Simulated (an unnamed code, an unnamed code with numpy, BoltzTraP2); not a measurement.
**Ca2SeO (invented, started as alpha-NaFeO2): polar coupling, polarons and model mobilities**

Aim: how strongly do carriers in Ca2SeO (invented, started as alpha-NaFeO2) couple to the lattice, and what mobility can be expected? The cell was relaxed beforehand at this level; its volume lies 7.1 % under that of the starting entry.

Main program and level: unnamed code; DFT LDA, scalar-relativistic, plane waves, PAW.

Report form: the programs' logs are mostly left out.

## 1. The starting structure

It takes space group R-3m (No. 166, trigonal). Conventional cell: a = 3.679 Å, b = 3.679 Å, c = 18.513 Å, α = 90.00°, β = 90.00°, γ = 120.00°. O has 6 Ca at 2.48 Å nearest. Se has 6 Ca at 2.79 Å nearest. Ca has 3 O at 2.48 Å and 3 Se at 2.79 Å nearest. Farther neighbours and most contacts between anions are not listed.

## 2. Tight relaxation

The runs that follow take small differences, which need a base closer to rest than an ordinary relaxation gives.

File input.yaml:

```yaml
crystal:
  lattice:
    - [1.8393854652, 1.0619696935, 6.1708933551]
    - [-1.8393854652, 1.0619696935, 6.1708933551]
    - [0.0, -2.123939387, 6.1708933551]
  atoms:
    - { symbol: O, position: [1.0, 0.0, 0.0] }
    - { symbol: Se, position: [0.5, 0.5, 0.5] }
    - { symbol: Ca, position: [0.2644987009, 0.2644987009, 0.2644987009] }
    - { symbol: Ca, position: [0.7355012991, 0.7355012991, 0.7355012991] }
kpoints:
  mp_grid: { grid: [9, 9, 9] }
hamiltonian:
  xc: lda
scf:
  occupations: { method: fixed }
output:
  forces: true
  stress: true
  eigenvalues: true
relax:
  adjacent_minimum: "off"
  f_tol: 0.001
  max_steps: 60
  cell: { stress_tol: 0.01 }
```

Started as:

```sh
$ dft run input.yaml --threads 2 --pin off --max-ram 5120MiB --backend cpu --events-out ev --progress --plain --runs-dir out
```

Elapsed: 18 s, on 2 threads of Arm Neoverse V2, shared host; peak memory 0.43 GiB; 36 s of CPU time.

Little changed from the start: no atom moved by 0.005 Å and no cell edge by 0.1 %.

This step gave:

| Quantity | Value |
| --- | --- |
| free energy | -9490.9224 eV |
| pressure | -0.001642 GPa |
| energy per atom | -2372.7306 eV |
| volume per atom | 18.08 Å³ |
| VBM k | 0, 0, 0 |
| CBM k | 0.1111, -0.4444, -0.4444 |
| gap on the ground-state mesh | 1.327 eV |
| direct gap on the ground-state mesh | 2.198 eV |

## 3. Curvature at the band edges

Central differences along 13 directions give the curvature at each extremum. Two step lengths are used, which the caption names.

File input.yaml:

```yaml
crystal:
  lattice:
    - [1.8393031759, 1.0619221837, 6.1710973549]
    - [-1.8393031759, 1.0619221837, 6.1710973549]
    - [0.0, -2.1238443674, 6.1710973549]
  atoms:
    - { symbol: O, position: [1.0, 0.0, 0.0] }
    - { symbol: Se, position: [0.5, 0.5, 0.5] }
    - { symbol: Ca, position: [0.2645036892, 0.2645036892, 0.2645036892] }
    - { symbol: Ca, position: [0.7354963108, 0.7354963108, 0.7354963108] }
kpoints:
  mp_grid: { grid: [9, 9, 9] }
hamiltonian:
  xc: lda
scf:
  occupations: { method: gaussian, width: 0.01 }
  n_extra_bands: 10
output:
  eigenvalues: true
  eigenstates:
    kpoints:
      - [0.0, -0.5, -0.5]
      - [0.002341874, -0.502341874, -0.5]
      - [0.001352081, -0.498647919, -0.502704163]
      - [0.007857285, -0.492142715, -0.492142715]
      - [0.002612021, -0.500699889, -0.501912132]
      - [0.000699889, -0.502612021, -0.498087868]
      - [0.007211894, -0.496100015, -0.49444406]
      - [-0.003899985, -0.507211894, -0.50555594]
      [... 151 more points cut here ...]
checkpoint:
  read: start.run
  write: ck
  compress: false
  write_wavefunctions: false
  write_every: 100000
```

It took 10 s on 2 threads; peak memory 0.42 GiB.

This step gave:

```yaml
gap: 1.283 eV
least_direct_gap_at_the_extrema: 2.198 eV
```

Principal masses from central differences at 0.008 and 0.03 1/Å; none where several bands meet, where no mass tensor could be fitted or where the gap at the point is too small for a parabola. Band extrema:

| band | point | k1 | k2 | k3 | valleys in the zone | degeneracy | E - E_VBM (eV) | direct gap there (eV) | m1 (m_e) | m2 (m_e) | m3 (m_e) | DOS mass of one valley (m_e) | conductivity mass (m_e) | non-parabolicity (1/eV) |
| --- | --- | --- | --- | --- | --- | --- | --- | --- | --- | --- | --- | --- | --- | --- |
| conduction | F | 0 | -0.5 | -0.5 | 3 | 1 | 1.283 | 2.242 | 0.269 | 0.373 | 1.53 | 0.536 | 0.426 | - |
| conduction | Γ | 0 | 0 | 0 | 1 | 1 | 2.198 | 2.198 | 0.293 | 0.485 | 0.485 | 0.41 | 0.398 | - |
| valence | Γ | 0 | 0 | 0 | 1 | 2 | 0 | 2.198 | - | - | - | - | - | - |

The refined gap is 1.283 eV, 44 meV under the value on the ground-state mesh, which misses an extremum.

## 4. Deformation potentials

Levels of different cells share no zero. Differences between bands need none; single edges are taken against a deep semicore band.

This step: DFT LDA, scalar-relativistic, plane waves, PAW (unnamed code with numpy post-processing).

This step gave:

| Property | Result |
| --- | --- |
| modulus for uniform scaling (Voigt) | 80.4 GPa |
| conduction volume potential | 1.889 eV, from the deepest semicore band |
| valence volume potential | -1.349 eV, from the deepest semicore band |
| longitudinal constants | 131.3, 131.3, 145.1 GPa, along x, y and z of the run's Cartesian frame, ions relaxed |
| effective acoustic potentials | 2.04, 3.81 eV, electrons and holes, as the scattering model takes them: the volume part, with a shear part where a uniaxial potential or b and d were obtained; below cubic symmetry the r.m.s. over the strain directions that were run, each counted once |
| bulk modulus | 80.4 GPa |
| volume deformation potential of the gap | 3.238 eV, dE_gap/dlnV |
| pressure coefficient of the gap | -41 meV/GPa |

Central differences at +-0.005; hydro per unit volume strain; mean over a degenerate set; potential at the nuclei: smooth potential under a Gaussian of 0.2 Å, mean over atoms; neither reference gives absolute potentials. Deformation, by row:

| strain | band | point | kx (Å⁻¹) | ky (Å⁻¹) | kz (Å⁻¹) | dE/d(strain), from the electrostatic potential at the nuclei (eV) | the same from the deepest semicore band (eV) | lowest branch less the mean (eV) | highest branch less the mean (eV) |
| --- | --- | --- | --- | --- | --- | --- | --- | --- | --- |
| hydro | conduction | F | 0.854 | 0.493 | -0.339 | - | 1.889 | - | - |
| hydro | valence | Γ | 0 | 0 | 0 | - | -1.349 | 0 | 0 |
| xx | conduction | F | 0.854 | 0.493 | -0.339 | - | 3.424 | - | - |
| xx | conduction | F | 0 | -0.986 | -0.339 | - | 1.095 | - | - |
| xx | valence | Γ | 0 | 0 | 0 | - | -3.186 | -3.672 | 3.672 |
| zz | conduction | F | 0.854 | 0.493 | -0.339 | - | 0.369 | - | - |
| zz | valence | Γ | 0 | 0 | 0 | - | 2.324 | 0 | 0 |

One per cent more volume, by uniform scaling, moves the gap of 1.28 eV by +32 meV.

## 5. Zone-centre phonons and dielectric response

The response to fields and displacements at Γ gives ε∞, the Born charges and the optical modes.

This step: DFT LDA, scalar-relativistic, plane waves, PAW (unnamed code).

input.yaml, the sections that differ from step 3:

```yaml
scf:
  occupations: { method: fixed }
output:
  eigenvalues: true
phonons:
  method: dfpt
  dielectric: true
  rigid_motions: translations
# crystal, kpoints, hamiltonian: as in step 3
# checkpoint: removed
```

Wall time 5.9 min (2 threads); peak memory 1.7 GiB.

This step gave:

```yaml
cbm_k: 0.4444, 0.4444, -0.1111
point_group: -3m
```

ε∞:

```
5.69 0.00 0.00
0.00 5.69 0.00
0.00 0.00 5.24
```

ε₀ (ions relaxed, fixed cell):

```
18.67  0.00  0.00
 0.00 18.67  0.00
 0.00  0.00 14.65
```

Born charge (rows field, columns displacement) (e), principal values of the symmetric part by kind of site:

| atom | atoms with these values | low | middle | high | mean |
| --- | --- | --- | --- | --- | --- |
| O1 | 1 | -2.88 | -2.59 | -2.59 | -2.69 |
| Se2 | 1 | -2.16 | -2.16 | -2.14 | -2.16 |
| Ca3 | 2 | 2.38 | 2.38 | 2.51 | 2.42 |

In full for O1:

```
-2.59  0.00  0.00
 0.00 -2.59  0.00
 0.00  0.00 -2.88
```

No LO-TO term; unit eigenvectors of the mass-weighted matrix. Modes at Γ, with each element's share of the kinetic energy:

| mode | frequency (cm⁻¹) | symmetry | O % | Se % | Ca % |
| --- | --- | --- | --- | --- | --- |
| 1 | 0.0 | - | 9 | 45 | 46 |
| 2 | 0.0 | - | 9 | 45 | 46 |
| 3 | 0.0 | - | 9 | 45 | 46 |
| 4 | 163.6 | Eg | 0 | 0 | 100 |
| 5 | 163.6 | Eg | 0 | 0 | 100 |
| 6 | 176.8 | Eu | 13 | 54 | 33 |
| 7 | 176.8 | Eu | 13 | 54 | 33 |
| 8 | 202.4 | Eu | 78 | 0 | 21 |
| 9 | 202.4 | Eu | 78 | 0 | 21 |
| 10 | 221.4 | A2u | 2 | 45 | 53 |
| 11 | 309.5 | - | 89 | 10 | 1 |
| 12 | 310.7 | - | 0 | 0 | 100 |

Displacements in mode 4 (163.6 cm⁻¹), the largest set to 1:
```
O1   0.00  0.00  0.00
Se2  0.00  0.00  0.00
Ca3 -0.11 -1.00  0.00
Ca4  0.11  1.00  0.00
```

Displacements in mode 6 (176.8 cm⁻¹), the largest set to 1:
```
O1   0.00 -1.00  0.00
Se2  0.00  0.94  0.00
Ca3  0.00 -0.73  0.00
Ca4  0.00 -0.73  0.00
```

The ions raise the dielectric constant from 5.54 to 17.3, as means over the axes. At Γ itself the modes leave out the LO-TO term; with it the longitudinal polar modes lie above their transverse partners.

## 6. Polaron and mobility models

The masses and dielectric data now enter closed formulas: Feynman's polaron for polar coupling, and, with the potentials and the stiffness, relaxation times for acoustic, polar and impurity scattering.

This step: DFT LDA, scalar-relativistic, plane waves, PAW (unnamed code with numpy post-processing).

Numbers from this step:

- electron hydrogenic level: 19.3 meV, effective-mass donor or acceptor, conductivity mass and static constant
- electron bohr radius: 21.5 Å
- hole hydrogenic level: 34.5 meV, effective-mass donor or acceptor, conductivity mass and static constant
- hole bohr radius: 12 Å
- Fröhlich estimate of the gap shift: -161.8 meV, zero-point, weak-coupling estimate
- Wannier exciton binding: 121, 12.4 meV, with eps_inf and with eps_static

Parabolic valleys; elastic rates added, polar scattering with in-scattering (Rode's ladder). Electrons at 300 K, model:

| n = N_ionised (cm^-3) | mobility (cm²/Vs) | \|S\| (uV/K) | conductivity (S/cm) | power factor (uW/cm K²) |
| --- | --- | --- | --- | --- |
| 1.00e15 | 92.3 | 1053 | 0.0148 | 0.0164 |
| 1.00e16 | 91.9 | 855 | 0.147 | 0.108 |
| 1.00e17 | 89.7 | 658 | 1.44 | 0.621 |
| 1.00e18 | 80.8 | 464 | 12.9 | 2.79 |
| 1.00e19 | 64.7 | 277 | 104 | 7.96 |
| 1.00e20 | 52.2 | 121 | 837 | 12.2 |

Parabolic valleys; elastic rates added, polar scattering with in-scattering (Rode's ladder). Holes at 300 K, model:

| n = N_ionised (cm^-3) | mobility (cm²/Vs) | \|S\| (uV/K) | conductivity (S/cm) | power factor (uW/cm K²) |
| --- | --- | --- | --- | --- |
| 1.00e15 | 40 | 1074 | 0.00641 | 0.00738 |
| 1.00e16 | 39.9 | 875 | 0.0639 | 0.049 |
| 1.00e17 | 39.2 | 678 | 0.628 | 0.289 |
| 1.00e18 | 36.1 | 484 | 5.79 | 1.36 |
| 1.00e19 | 29.4 | 296 | 47.2 | 4.13 |
| 1.00e20 | 23.1 | 134 | 370 | 6.65 |

Isotropic Froehlich model, one effective LO mode; binding, v, w, mass and radius near 0 K, while the mobility takes v and w at 300 K. Polarons, by row:

| carrier | Froehlich alpha | alpha hw (meV) | Feynman binding energy (meV) | v | w | model mass v²/w² (band masses) | radius (Å) | Hellwarth mobility at 300 K (cm²/Vs) |
| --- | --- | --- | --- | --- | --- | --- | --- | --- |
| electron | 1.52 | 72.2 | 74 | 3.13 | 2.74 | 1.3 | 24.9 | 44.5 |
| hole | 1.89 | 89.6 | 92.4 | 3.18 | 2.69 | 1.4 | 17.9 | 18.4 |

300 K, model. Table of mobility by carriers; values in cm²/Vs:

| carriers (cm^-3) | electron, mobility | hole, mobility |
| --- | --- | --- |
| 1.0e15 | 92.3 | 40 |
| 1.0e16 | 91.9 | 39.9 |
| 1.0e17 | 89.7 | 39.2 |
| 1.0e18 | 80.8 | 36.1 |
| 1.0e19 | 64.7 | 29.4 |
| 1.0e20 | 52.2 | 23.1 |

Models at n = N_ionised = 1e16 cm^-3; no intervalley or optical deformation scattering. The electron mobility by temperature; values in cm²/Vs:

| temperature (K) | Hellwarth polaron | acoustic | polar optical | impurity | total |
| --- | --- | --- | --- | --- | --- |
| 100 | 814 | 62000 | 5440 | 27400 | 3730 |
| 150 | 180 | 33800 | 795 | 44400 | 737 |
| 200 | 88.2 | 21900 | 281 | 63200 | 272 |
| 300 | 44.5 | 11900 | 93.1 | 1.0e5 | 91.9 |
| 400 | 31.9 | 7750 | 53.5 | 1.5e5 | 53 |
| 500 | 26 | 5550 | 38.9 | 2.0e5 | 38.6 |
| 700 | 20.3 | 3350 | 27.6 | 3.1e5 | 27.3 |

Models at n = N_ionised = 1e16 cm^-3; no intervalley or optical deformation scattering. Table of hole mobility by temperature; values in cm²/Vs:

| temperature (K) | Hellwarth polaron | acoustic | polar optical | impurity | total |
| --- | --- | --- | --- | --- | --- |
| 100 | 336 | 5200 | 2450 | 17700 | 1330 |
| 150 | 74.2 | 2830 | 357 | 29000 | 301 |
| 200 | 36.3 | 1840 | 126 | 41500 | 115 |
| 300 | 18.4 | 1000 | 41.9 | 69200 | 39.9 |
| 400 | 13.2 | 651 | 24 | 1.0e5 | 23.1 |
| 500 | 10.9 | 466 | 17.5 | 1.3e5 | 16.8 |
| 700 | 8.58 | 281 | 12.4 | 2.1e5 | 11.8 |

Formulas: α = (e²/4πε₀ħ)(1/ε∞ − 1/ε₀)√(m/2ħω) with the density-of-states mass of one valley; Feynman's variational v and w at temperature (Ōsaka), with Hellwarth's mobility on the conductivity mass; acoustic rate ∝ D² kT g(E)/C; Brooks–Herring impurities; elastic rates added at each energy, and the polar term solved with its in-scattering on Rode's ladder of energies E ± ħω; hydrogenic level 13.6 eV · m/ε₀² on the conductivity mass. The relaxation-time rows were computed again from the same inputs, since a first pass had left out the in-scattering and read low.

The models took:

| Quantity | Value |
| --- | --- |
| masses from | DFT LDA, scalar-relativistic, plane waves, PAW  |
| coupling from | DFT LDA, scalar-relativistic, plane waves, PAW  |
| ε∞ | 5.541  |
| ε static | 17.33  |
| LO energy | 47.48 meV, effective (Hellwarth-Biaggio B) |
| longitudinal modulus | 135.9 GPa |
| potential reference | deepest semicore band  |
| electron DOS mass | 0.536 m_e, one valley and band |
| electron conductivity mass | 0.426 m_e |
| electron valleys or bands | 3  |
| electron deformation potential | 2.04 eV (0.5 at least) |
| hole DOS mass | 0.825 m_e, one valley and band |
| hole conductivity mass | 0.762 m_e |
| hole valleys or bands | 2  |
| hole deformation potential | 3.81 eV (0.5 at least) |

## 7. What came out

```yaml
electron_polaron: α = 1.52, binding 74 meV, Hellwarth mobility (polar modes) 44.5 cm²/Vs at 300 K
hole_polaron: α = 1.89, binding 92.4 meV, Hellwarth mobility (polar modes) 18.4 cm²/Vs at 300 K
electron_mobility_model_300_k_1e17_cm_minus3: 89.7 cm²/Vs
hole_mobility_model_300_k_1e17_cm_minus3: 39.2 cm²/Vs
electron_hydrogenic_level: 19.3 meV, effective-mass donor or acceptor, conductivity mass and static constant
electron_bohr_radius: 21.5 Å
hole_hydrogenic_level: 34.5 meV, effective-mass donor or acceptor, conductivity mass and static constant
hole_bohr_radius: 12 Å
froehlich_estimate_of_the_gap_shift: -161.8 meV, zero-point, weak-coupling estimate
wannier_exciton_binding: 121, 12.4 meV, with eps_inf and with eps_static
```

The relaxation-time mobilities include in-scattering, computed again from the inputs after a first pass without it. Both carriers couple with intermediate strength, and form large polarons of raised mass. The continuum model cannot tell whether a carrier traps itself on a few atoms, as holes do in many halides and oxides. Two models stand side by side: the polaron model dresses the carrier and counts polar modes alone, while the relaxation-time model keeps the bare mass and adds acoustic and impurity scattering, so their mobilities need not agree. Hellwarth's formula also reads low where kT is well under the phonon energy, by about 3kT/2ħω. For electrons at 300 K and 1e16 cm⁻³ the polar optical scattering limits the model's mobility. For holes at 300 K and 1e16 cm⁻³ the polar optical scattering limits the model's mobility. The masses differ strongly by direction, which one averaged mobility hides. These are closed-form models on parabolic, isotropic bands, good for trends. They leave out intervalley, optical deformation and piezoelectric scattering, so where polar coupling is weak the mobilities can be several times too high, for holes up to ten times. Semilocal functionals usually give gaps that are too small, and light masses that are too light along with them. Spin–orbit coupling is left out, which can shift and split bands of the heavier elements. The structure was built on a prototype and is not known to exist; its stability against other structures was not tested.

[Launcher and loader lines and one remark on files are left out of these logs.]

[Logs are printed without paths, hosts, clocks, repeated set-up lines and the standing remarks that a program may print on its own settings, such as how far it seeks lower states.]

[Hosts, paths, dates, database ids (printed as entryN), source tags and the programs' standing remarks are cut or masked in the printed files.]
